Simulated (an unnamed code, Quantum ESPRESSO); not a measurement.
# Cd(0001), 4 layers, one monolayer of Na on fcc sites: capacitance across a vacuum gap, part 4 of 6

Aim: potential against charge for Cd(0001), 4 layers, one monolayer of Na on fcc sites facing a metal electrode, and the capacitance that follows.

Quantum ESPRESSO 7.5; plane-wave DFT, PBE, GBRV ultrasoft pseudopotentials; geometry by the unnamed code with PAW datasets.

So far. Step 8 (Ground state: charge 0.0461 e): The electrode's potential over the Fermi level goes from 5.768 to 8.369 eV, the far face's from 3.806 to 3.815 eV. Step 8 (Ground state: charge 0.0461 e): Gauss's law asks for a slope of 180.95 q/A = 1.085 eV/Å in the gap; the run gives 1.083.

**10. Self-consistent run: constant Fermi level -6.0 eV**

GC-SCF turns the question round: the Fermi level is set (gcscf_mu, against the electrode) and the charge is found.

mu0.in reads:

```
&control
  prefix = 'mu0'
  outdir = './out'
  pseudo_dir = './pseudo'
  calculation = 'scf'
  tprnfor = .true.
/
&system
  ibrav = 0
  nat = 5
  ntyp = 2
  ecutwfc = 40
  ecutrho = 200
  occupations = 'smearing'
  smearing = 'mv'
  degauss = 0.02
  assume_isolated = 'esm'
  esm_bc = 'bc3'
  lgcscf = .true.
  gcscf_mu = -6.0
  gcscf_conv_thr = 0.001
/
&electrons
  conv_thr = 1e-09
  mixing_beta = 0.2
  electron_maxstep = 160
  mixing_mode = 'TF'
  diagonalization = 'rmm-davidson'
  diago_rmm_conv = .false.
  diago_full_acc = .true.
/
ATOMIC_SPECIES
  Cd  112.4140  cd_pbe_v1.uspp.F.UPF
  Na  22.9898  na_pbe_v1.5.uspp.F.UPF
CELL_PARAMETERS angstrom
  2.98000000001292 0.00000000000000 0.00000000000000
  1.49000000000646 2.58075570328881 0.00000000000000
  0.00000000000000 0.00000000000000 26.43042000000000
ATOMIC_POSITIONS crystal
  Cd  0.666666666667 0.666666666667 -0.193431168878
  Cd  -0.000000000000 -0.000000000000 -0.087108984078
  Cd  0.666666666667 0.666666666667 0.024482020525
  Cd  -0.000000000000 -0.000000000000 0.133933267981
  Na  0.333333333333 0.333333333333 0.247202542924
K_POINTS automatic
  12 12 1 0 0 0
```

Command:

```console
$ OMP_NUM_THREADS=1 mpirun -n 4 pw.x -nk 4 -in mu0.in > mu0.out
```

Log:

```text
[banner, memory and clock lines left out]
Program PWSCF v.7.5 starts

          URL

     Message from routine iosys:
     eigenvalues have to be converged: diago_rmm_conv=.TRUE.
     Message from routine setup:
     using ibrav=0 with symmetry is DISCOURAGED, use correct ibrav instead

     G-vector sticks info

     bravais-lattice index     =            0
     lattice parameter (alat)  =       5.6314  a.u.
     unit-cell volume          =    1371.7148 (a.u.)^3
     number of atoms/cell      =            5
     number of atomic types    =            2
     number of electrons       =        57.00
     number of Kohn-Sham states=           35
     kinetic-energy cutoff     =      40.0000  Ry
     charge density cutoff     =     200.0000  Ry
     scf convergence threshold =      1.0E-09
     mixing beta               =       0.2000
     number of iterations used =            8  TF        mixing
     Exchange-correlation=  SLA  PW   PBX  PBC
                           (   1   4   3   4   0   0   0)

     Effective Screening Medium Method
     Boundary Conditions: Vacuum-Slab-Metal
     total charge in unit cell        =   0.0000
     grid points for fit at edges     =        4

     >>>>> Grand-Canonical SCF is activated <<<<<
     Initial Total Charge  =     0.000000 e
     Target Fermi Energy   =    -6.000000 eV
     Thr. of Fermi Energy  =     0.001000 eV
     Wave-shift of Kerker  =     0.400000 bohr^-1
     Wave-shift of Hartree =     1.500000 bohr^-1
     Mixing Rate of Fermi  =     0.050000

     celldm(1)=   5.631384  celldm(2)=   0.000000  celldm(3)=   0.000000
     celldm(4)=   0.000000  celldm(5)=   0.000000  celldm(6)=   0.000000

     crystal axes: (cart. coord. in units of alat)
               a(1) = (   1.000000   0.000000   0.000000 )
               a(2) = (   0.500000   0.866025   0.000000 )
               a(3) = (   0.000000   0.000000   8.869268 )

     reciprocal axes: (cart. coord. in units 2 pi/alat)
               b(1) = (  1.000000 -0.577350  0.000000 )
               b(2) = (  0.000000  1.154701  0.000000 )
               b(3) = (  0.000000  0.000000  0.112749 )

     PseudoPot. # 1 for Cd read from file:
     ./pseudo/cd_pbe_v1.uspp.F.UPF
     Pseudo is Ultrasoft + core correction, Zval = 12.0
     Generated by new atomic code, or converted to UPF format
     Using radial grid of  889 points,  6 beta functions with:
                l(1) =   0
                l(2) =   0
                l(3) =   1
                l(4) =   1
                l(5) =   2
                l(6) =   2
     Q(r) pseudized with  6 coefficients,  rinner =    1.000   1.000   1.000
                                                       1.000   1.000

     PseudoPot. # 2 for Na read from file:
     ./pseudo/na_pbe_v1.5.uspp.F.UPF
     Pseudo is Ultrasoft, Zval =  9.0
[...]
site n.     atom                  positions (alat units)
         1        Cd     tau(   1) = (   1.0000000   0.5773503  -1.7155930  )
         2        Cd     tau(   2) = (  -0.0000000  -0.0000000  -0.7725930  )
         3        Cd     tau(   3) = (   1.0000000   0.5773503   0.2171376  )
         4        Cd     tau(   4) = (   0.0000000   0.0000000   1.1878901  )
         5        Na     tau(   5) = (   0.5000000   0.2886751   2.1925057  )

     number of k points=    19  Marzari-Vanderbilt smearing, width (Ry)=  0.0200
                       cart. coord. in units 2pi/alat
        k(    1) = (   0.0000000   0.0000000   0.0000000), wk =   0.0138889
        k(    2) = (   0.0000000   0.0962250   0.0000000), wk =   0.0833333
        k(    3) = (   0.0000000   0.1924501   0.0000000), wk =   0.0833333
        k(    4) = (   0.0000000   0.2886751   0.0000000), wk =   0.0833333
        k(    5) = (   0.0000000   0.3849002   0.0000000), wk =   0.0833333
        k(    6) = (   0.0000000   0.4811252   0.0000000), wk =   0.0833333
        k(    7) = (   0.0000000  -0.5773503   0.0000000), wk =   0.0416667
        k(    8) = (   0.0833333   0.1443376   0.0000000), wk =   0.0833333
        k(    9) = (   0.0833333   0.2405626   0.0000000), wk =   0.1666667
        k(   10) = (   0.0833333   0.3367877   0.0000000), wk =   0.1666667
        k(   11) = (   0.0833333   0.4330127   0.0000000), wk =   0.1666667
        k(   12) = (   0.0833333  -0.6254628   0.0000000), wk =   0.1666667
        k(   13) = (   0.1666667   0.2886751   0.0000000), wk =   0.0833333
        k(   14) = (   0.1666667   0.3849002   0.0000000), wk =   0.1666667
        k(   15) = (   0.1666667  -0.6735753   0.0000000), wk =   0.1666667
        k(   16) = (   0.1666667  -0.5773503   0.0000000), wk =   0.0833333
        k(   17) = (   0.2500000  -0.7216878   0.0000000), wk =   0.0833333
        k(   18) = (   0.2500000  -0.6254628   0.0000000), wk =   0.1666667
        k(   19) = (   0.3333333  -0.5773503   0.0000000), wk =   0.0277778

     Dense  grid:    65541 G-vectors     FFT dimensions: (  25,  25, 225)

     Smooth grid:    46893 G-vectors     FFT dimensions: (  24,  24, 216)

     Check: negative core charge=   -0.000001

     Initial potential from superposition of free atoms

     starting charge      54.9935, renormalised to      57.0000

     negative rho (up, down):  9.097E-02 0.000E+00
     Starting wfcs are   41 randomized atomic wfcs

     Self-consistent Calculation

     iteration #  1     ecut=    40.00 Ry     beta= 0.20
     Davidson diagonalization with overlap
     c_bands:  1 eigenvalues not converged
     c_bands:  2 eigenvalues not converged
     ethr =  1.00E-05,  avg # of iterations =174.4

     negative rho (up, down):  1.220E-01 0.000E+00

     total energy              =    -355.75953349 Ry
     estimated scf accuracy    <      37.79233221 Ry

     total charge of GC-SCF    =      -0.11146945 e
     the Fermi energy          =     -42.15915035 eV
                        (error :      36.15915035 eV)

     iteration #  2     ecut=    40.00 Ry     beta= 0.20
     Davidson diagonalization with overlap

 %%%%%%%%%%%%%%%%%%%%%%%%%%%%%%%%%%%%%%%%%%%%%%%%%%%%%%%%%%%%%%%%%%%%%%%%%%%%%%
     Error in routine c_bands (1):
     too many bands are not converged
 %%%%%%%%%%%%%%%%%%%%%%%%%%%%%%%%%%%%%%%%%%%%%%%%%%%%%%%%%%%%%%%%%%%%%%%%%%%%%%

     stopping ...
[the rest left out]
```

The program stopped the run after its cycles had begun.

The message: “c_bands (1): too many bands are not converged”. The eigensolver gave up; a looser start, smaller mixing or the cg solver usually get past it.

**11. Self-consistent run: constant Fermi level -3.0 eV**

mu1.in is the input of step 10 with these lines changed:

```diff
@@ -1,3 +1,3 @@
 &control
-  prefix = 'mu0'
+  prefix = 'mu1'
   outdir = './out'
@@ -19,3 +19,3 @@
   lgcscf = .true.
-  gcscf_mu = -6.0
+  gcscf_mu = -3.0
   gcscf_conv_thr = 0.001
```

Command:

```console
$ OMP_NUM_THREADS=1 mpirun -n 4 pw.x -nk 4 -in mu1.in > mu1.out
```

Log:

```text
[banner, memory and clock lines left out]
Program PWSCF v.7.5 starts

          URL

     Message from routine iosys:
     eigenvalues have to be converged: diago_rmm_conv=.TRUE.
     Message from routine setup:
     using ibrav=0 with symmetry is DISCOURAGED, use correct ibrav instead

     G-vector sticks info

     bravais-lattice index     =            0
     lattice parameter (alat)  =       5.6314  a.u.
     unit-cell volume          =    1371.7148 (a.u.)^3
     number of atoms/cell      =            5
     number of atomic types    =            2
     number of electrons       =        57.00
     number of Kohn-Sham states=           35
     kinetic-energy cutoff     =      40.0000  Ry
     charge density cutoff     =     200.0000  Ry
     scf convergence threshold =      1.0E-09
     mixing beta               =       0.2000
     number of iterations used =            8  TF        mixing
     Exchange-correlation=  SLA  PW   PBX  PBC
                           (   1   4   3   4   0   0   0)

     Effective Screening Medium Method
     Boundary Conditions: Vacuum-Slab-Metal
     total charge in unit cell        =   0.0000
     grid points for fit at edges     =        4

     >>>>> Grand-Canonical SCF is activated <<<<<
     Initial Total Charge  =     0.000000 e
     Target Fermi Energy   =    -3.000000 eV
     Thr. of Fermi Energy  =     0.001000 eV
     Wave-shift of Kerker  =     0.400000 bohr^-1
     Wave-shift of Hartree =     1.500000 bohr^-1
     Mixing Rate of Fermi  =     0.050000

     celldm(1)=   5.631384  celldm(2)=   0.000000  celldm(3)=   0.000000
     celldm(4)=   0.000000  celldm(5)=   0.000000  celldm(6)=   0.000000

     crystal axes: (cart. coord. in units of alat)
               a(1) = (   1.000000   0.000000   0.000000 )
               a(2) = (   0.500000   0.866025   0.000000 )
               a(3) = (   0.000000   0.000000   8.869268 )

     reciprocal axes: (cart. coord. in units 2 pi/alat)
               b(1) = (  1.000000 -0.577350  0.000000 )
               b(2) = (  0.000000  1.154701  0.000000 )
               b(3) = (  0.000000  0.000000  0.112749 )

     PseudoPot. # 1 for Cd read from file:
     ./pseudo/cd_pbe_v1.uspp.F.UPF
     Pseudo is Ultrasoft + core correction, Zval = 12.0
     Generated by new atomic code, or converted to UPF format
     Using radial grid of  889 points,  6 beta functions with:
                l(1) =   0
                l(2) =   0
                l(3) =   1
                l(4) =   1
                l(5) =   2
                l(6) =   2
     Q(r) pseudized with  6 coefficients,  rinner =    1.000   1.000   1.000
                                                       1.000   1.000

     PseudoPot. # 2 for Na read from file:
     ./pseudo/na_pbe_v1.5.uspp.F.UPF
     Pseudo is Ultrasoft, Zval =  9.0
[...]
Na                9.00    22.98980     Na( 1.00)

      6 Sym. Ops. (no inversion) found

   Cartesian axes

     site n.     atom                  positions (alat units)
         1        Cd     tau(   1) = (   1.0000000   0.5773503  -1.7155930  )
         2        Cd     tau(   2) = (  -0.0000000  -0.0000000  -0.7725930  )
         3        Cd     tau(   3) = (   1.0000000   0.5773503   0.2171376  )
         4        Cd     tau(   4) = (   0.0000000   0.0000000   1.1878901  )
         5        Na     tau(   5) = (   0.5000000   0.2886751   2.1925057  )

     number of k points=    19  Marzari-Vanderbilt smearing, width (Ry)=  0.0200
                       cart. coord. in units 2pi/alat
        k(    1) = (   0.0000000   0.0000000   0.0000000), wk =   0.0138889
        k(    2) = (   0.0000000   0.0962250   0.0000000), wk =   0.0833333
        k(    3) = (   0.0000000   0.1924501   0.0000000), wk =   0.0833333
        k(    4) = (   0.0000000   0.2886751   0.0000000), wk =   0.0833333
        k(    5) = (   0.0000000   0.3849002   0.0000000), wk =   0.0833333
        k(    6) = (   0.0000000   0.4811252   0.0000000), wk =   0.0833333
        k(    7) = (   0.0000000  -0.5773503   0.0000000), wk =   0.0416667
        k(    8) = (   0.0833333   0.1443376   0.0000000), wk =   0.0833333
        k(    9) = (   0.0833333   0.2405626   0.0000000), wk =   0.1666667
        k(   10) = (   0.0833333   0.3367877   0.0000000), wk =   0.1666667
        k(   11) = (   0.0833333   0.4330127   0.0000000), wk =   0.1666667
        k(   12) = (   0.0833333  -0.6254628   0.0000000), wk =   0.1666667
        k(   13) = (   0.1666667   0.2886751   0.0000000), wk =   0.0833333
        k(   14) = (   0.1666667   0.3849002   0.0000000), wk =   0.1666667
        k(   15) = (   0.1666667  -0.6735753   0.0000000), wk =   0.1666667
        k(   16) = (   0.1666667  -0.5773503   0.0000000), wk =   0.0833333
        k(   17) = (   0.2500000  -0.7216878   0.0000000), wk =   0.0833333
        k(   18) = (   0.2500000  -0.6254628   0.0000000), wk =   0.1666667
        k(   19) = (   0.3333333  -0.5773503   0.0000000), wk =   0.0277778

     Dense  grid:    65541 G-vectors     FFT dimensions: (  25,  25, 225)

     Smooth grid:    46893 G-vectors     FFT dimensions: (  24,  24, 216)

     Check: negative core charge=   -0.000001

     Initial potential from superposition of free atoms

     starting charge      54.9935, renormalised to      57.0000

     negative rho (up, down):  9.097E-02 0.000E+00
     Starting wfcs are   41 randomized atomic wfcs

     Self-consistent Calculation

     iteration #  1     ecut=    40.00 Ry     beta= 0.20
     Davidson diagonalization with overlap
     c_bands:  1 eigenvalues not converged
     c_bands:  2 eigenvalues not converged
     ethr =  1.00E-05,  avg # of iterations =174.4

     negative rho (up, down):  1.226E-01 0.000E+00

     total energy              =    -349.86943956 Ry
     estimated scf accuracy    <      37.96484592 Ry

     total charge of GC-SCF    =      -0.12012144 e
     the Fermi energy          =     -42.00915035 eV
                        (error :      39.00915035 eV)

     iteration #  2     ecut=    40.00 Ry     beta= 0.20
     Davidson diagonalization with overlap
[MPI's abort notice left out]

"abort". This may have caused other processes in the application to be
terminated by signals sent by prterun (as reported here).
```

The run ended with an error.

(Part 4 of 6 ends here.)

[Logs are printed without paths, hosts, clocks, repeated set-up lines and the standing remarks that a program may print on its own settings, such as how far it seeks lower states.]

[Hosts, paths, dates, database ids (printed as entryN), source tags and the programs' standing remarks are cut or masked in the printed files.]

[Maps of the electrostatic potential energy from the unnamed code leave out the sawtooth potential of an applied field or a dipole correction, so their vacuum need not be flat; planar profiles and work functions include it.]
